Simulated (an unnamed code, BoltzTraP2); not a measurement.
## ZnPbO2 (invented, alpha-NaFeO2 type): deformation potentials from strained cells: cost of one run

unnamed code; DFT PBEsol, scalar-relativistic, plane waves, PAW. The cell holds 4 atoms.

input.yaml reads:

```yaml
crystal:
  lattice:
    - [1.6587870185, 0.9529364494, 5.5811692116]
    - [-1.6587870185, 0.9529364494, 5.5811692116]
    - [0.0, -1.9058728988, 5.5811692116]
  atoms:
    - { symbol: Zn, position: [1.0, 0.0, 0.0] }
    - { symbol: Pb, position: [0.5, 0.5, 0.5] }
    - { symbol: O, position: [0.2681144603, 0.2681144603, 0.2681144603] }
    - { symbol: O, position: [0.7318855397, 0.7318855397, 0.7318855397] }
kpoints:
  mp_grid: { grid: [12, 12, 12] }
hamiltonian:
  xc: pbesol
scf:
  occupations: { method: gaussian, width: 0.01 }
  n_extra_bands: 7
output:
  forces: true
  stress: true
  eigenvalues: true
  eigenstates:
    kpoints:
      - [0.0, 0.5, 0.5]
      - [0.5, 0.0, 0.5]
      - [0.5, 0.5, 0.0]
      - [0.5, 0.5, 0.5]
      - [0.0, -0.232646294, 0.232646294]
      - [-0.232646294, 0.0, 0.232646294]
      - [-0.232646294, 0.232646294, 0.0]
  write_potential: true
  volumetric_format: npy
relax:
  adjacent_minimum: "off"
  f_tol: 0.002
  max_steps: 30
```

Started as:

```bash
$ dft run input.yaml --threads 2 --pin off --max-ram 5120MiB --backend cpu --events-out ev --progress --plain --runs-dir out
```

The cutoff in use is 420 eV. For reference, a run of the same kind (4 atoms, 189 k-points, 26 bands and 1,051 plane waves; 13 SCF cycles) took 17 s and 0.58 GiB on the same hardware.

**Question.** How long does this run take on 2 threads of Intel Xeon Platinum 8259CL at 2.50GHz (Skylake/Cascade Lake), shared host, and how much memory does it need?

A cutoff of 420 eV is a sphere of radius 10.5 Å⁻¹, so a cell of 53 Å³ holds about V·G³/6π² = 1,034 plane waves. At two electrons a band, the 38 electrons need 19 bands, and 7 more are carried. Symmetry cuts the 12×12×12 mesh from 1728 to 476 points. The run has 476 k-points, 26 bands and 1,051 plane waves. Taking the work of a cycle as k-points × spins × bands × plane waves, that is 2.5 times the reference, or 42 s at the reference's 13 cycles. The run needed 25 SCF cycles over 4 ionic steps, which makes it about 81 s. One copy of the wavefunctions takes 0.19 GiB at 16 bytes a coefficient, against 0.077 GiB in the reference; grids, projectors and work arrays come on top. Measured: about 75 s, with a peak of 0.82 GiB. The estimate holds within 25 %.

[Launcher and loader lines and one remark on files are left out of these logs.]

[Logs are printed without paths, hosts, clocks, repeated set-up lines and the standing remarks that a program may print on its own settings, such as how far it seeks lower states.]

[Hosts, paths, dates, database ids (printed as entryN), source tags and the programs' standing remarks are cut or masked in the printed files.]
